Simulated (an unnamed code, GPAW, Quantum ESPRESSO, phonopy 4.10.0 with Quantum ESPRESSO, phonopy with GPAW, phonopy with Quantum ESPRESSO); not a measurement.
## K3TeBr (Pm-3m): frozen phonons in the unit cell: force constants by phonopy, Quantum ESPRESSO PBEsol (own cell)

phonopy 4.10.0 with Quantum ESPRESSO 7.5; DFT PBEsol, plane waves, GBRV ultrasoft pseudopotentials.

The structure was built from a prototype and need not be the compound's stable phase.

The structure is cubic, space group Pm-3m (No. 221). The conventional cell has a = 6.490 Å, b = 6.490 Å, c = 6.490 Å, α = 90.00°, β = 90.00°, γ = 90.00°. Nearest to Br lie 12 K at 4.59 Å. Nearest to Te lie 6 K at 3.25 Å. Nearest to K lie 2 Te at 3.25 Å. Farther neighbours and most contacts between anions are not listed.

Numbers from this step:

| Item | Value |
| --- | --- |
| highest optical zone-centre mode (no LO-TO term) | 183.1 cm⁻¹ |
| lowest optical zone-centre mode | -55.58 cm⁻¹ |

No LO-TO term; unit eigenvectors of the mass-weighted matrix. Modes at Γ, with each element's share of the kinetic energy (negative means imaginary):

```
mode  frequency (cm⁻¹)  symmetry  Br %  Te %  K %
   1             -55.6       T1u    50     0   50
   2             -55.6       T1u    50     0   50
   3             -55.6       T1u    50     0   50
   4             -38.1       T2u     0     0  100
   5             -38.1       T2u     0     0  100
   6             -38.1       T2u     0     0  100
   7               0.0       T1u    25    39   36
   8               0.0       T1u    25    39   36
   9               0.0       T1u    25    39   36
  10              52.7       T1u    25    42   33
  11              52.7       T1u    25    42   33
  12              52.7       T1u    25    42   33
  13             183.1       T1u     0    19   81
  14             183.1       T1u     0    19   81
  15             183.1       T1u     0    19   81
```

Displacements in mode 1 (-55.6 cm⁻¹), the largest set to 1:
```
Br1  0.00  1.00  0.19
Te2  0.00  0.01  0.00
K3   0.00 -1.00 -0.01
K4   0.00 -0.07 -0.19
K5   0.00 -1.00 -0.19
```

Displacements in mode 11 (52.7 cm⁻¹), the largest set to 1:
```
Br1 -0.02 -0.97  0.64
Te2  0.02  0.99 -0.66
K3  -0.02 -1.00 -0.49
K4  -0.02  0.74  0.66
K5   0.01 -1.00  0.66
```

The lowest optical mode at Γ is imaginary, 56i cm⁻¹.

**Question.** Which input gives these results?

The system, level and task follow from the heading and the kind of results. Meshes, cutoffs and thresholds can't be read from the results; these are the ones that the run used.

Contents of phonons.py:

```python
import numpy as np
import phonopy

ph = phonopy.load('phonopy_disp.yaml', produce_fc=False, is_nac=False)
f = np.load('forces.npy')
ph.forces = f - f.mean(axis=1, keepdims=True)
ph.produce_force_constants()
ph.symmetrize_force_constants()
ph.run_qpoints([[0, 0, 0]])
print('THz', np.round(ph.qpoints.frequencies[0], 3))
ph.set_irreps([0, 0, 0], degeneracy_tolerance=0.05)
ph.show_irreps()
```

Launch:

```bash
$ python phonons.py
```

Run time: 3 min on 4 threads of Intel Xeon at 2.70GHz, shared host (Quantum ESPRESSO, forces on displaced supercells, PBEsol, K3TeBr, 5 atoms, k-mesh 4×4×4, supercell 1×1×1).

[Host names and launcher messages were left out of these logs when they were recorded.]

[Logs are printed without paths, hosts, clocks, repeated set-up lines and the standing remarks that a program may print on its own settings, such as how far it seeks lower states.]

[Hosts, paths, dates, database ids (printed as entryN), source tags and the programs' standing remarks are cut or masked in the printed files.]
